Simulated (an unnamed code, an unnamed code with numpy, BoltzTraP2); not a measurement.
Records of electronic-structure calculations.

**What limits the mobility in KLiBr2 (invented, CuAu-ordered zincblende type)**

Symmetry: P-4m2, No. 115, tetragonal system. Conventional cell: a = 4.598 Å, b = 4.598 Å, c = 6.898 Å, α = 90.00°, β = 90.00°, γ = 90.00°. Li has 4 Br at 2.63 Å nearest. K has 4 Br at 3.16 Å nearest. Nearest to Br lie 2 Li at 2.63 Å and 2 K at 3.16 Å. Farther neighbours and most contacts between anions are not listed.

```xyz
4
Lattice="4.5976 0.0000 0.0000 0.0000 4.5976 0.0000 0.0000 0.0000 6.8982" Properties=species:S:1:pos:R:3 pbc="T T T"
Li    0.0000    0.0000    0.0000
K     2.2988    2.2988    3.4491
Br    0.0000    2.2988    1.2753
Br    2.2988    0.0000    5.6229
```

```yaml
method: DFT PBE, scalar-relativistic, plane waves, PAW
program: the unnamed code and the unnamed code with numpy post-processing
settings_of_one_run: cutoff 420 eV, 6×6×4 k-mesh, fixed occupations
cost: 3 runs, 2.8 min in all on 2 threads of AMD EPYC 7R43, shared host (the runs of this entry)
notes: The structure was built from a prototype and need not be the compound’s stable phase. The continuum model cannot tell whether a carrier traps itself on a few atoms, as holes do in many halides and oxides. These are closed-form models on parabolic, isotropic bands, good for trends. They leave out intervalley, optical deformation and piezoelectric scattering, so where polar coupling is weak the mobilities can be several times too high, for holes up to ten times. Semilocal functionals usually give gaps that are too small, and light masses that are too light along with them. Spin–orbit coupling is left out, which can shift and split bands of the heavier elements. The structure was built on a prototype and is not known to exist; its stability against other structures was not tested.
electron_polaron: α = 3.01, binding 97.2 meV, Hellwarth mobility (polar modes) 14.4 cm²/Vs at 300 K
hole_polaron: α = 15.3, binding 854 meV, Hellwarth mobility (polar modes) 0.0103 cm²/Vs at 300 K
```

The electron couples with intermediate strength. The hole couples strongly (α over 6): the continuum model fails near the lattice spacing, and a small polaron is likely.

[Launcher and loader lines and one remark on files are left out of these logs.]

[Logs are printed without paths, hosts, clocks, repeated set-up lines and the standing remarks that a program may print on its own settings, such as how far it seeks lower states.]

[Hosts, paths, dates, database ids (printed as entryN), source tags and the programs' standing remarks are cut or masked in the printed files.]
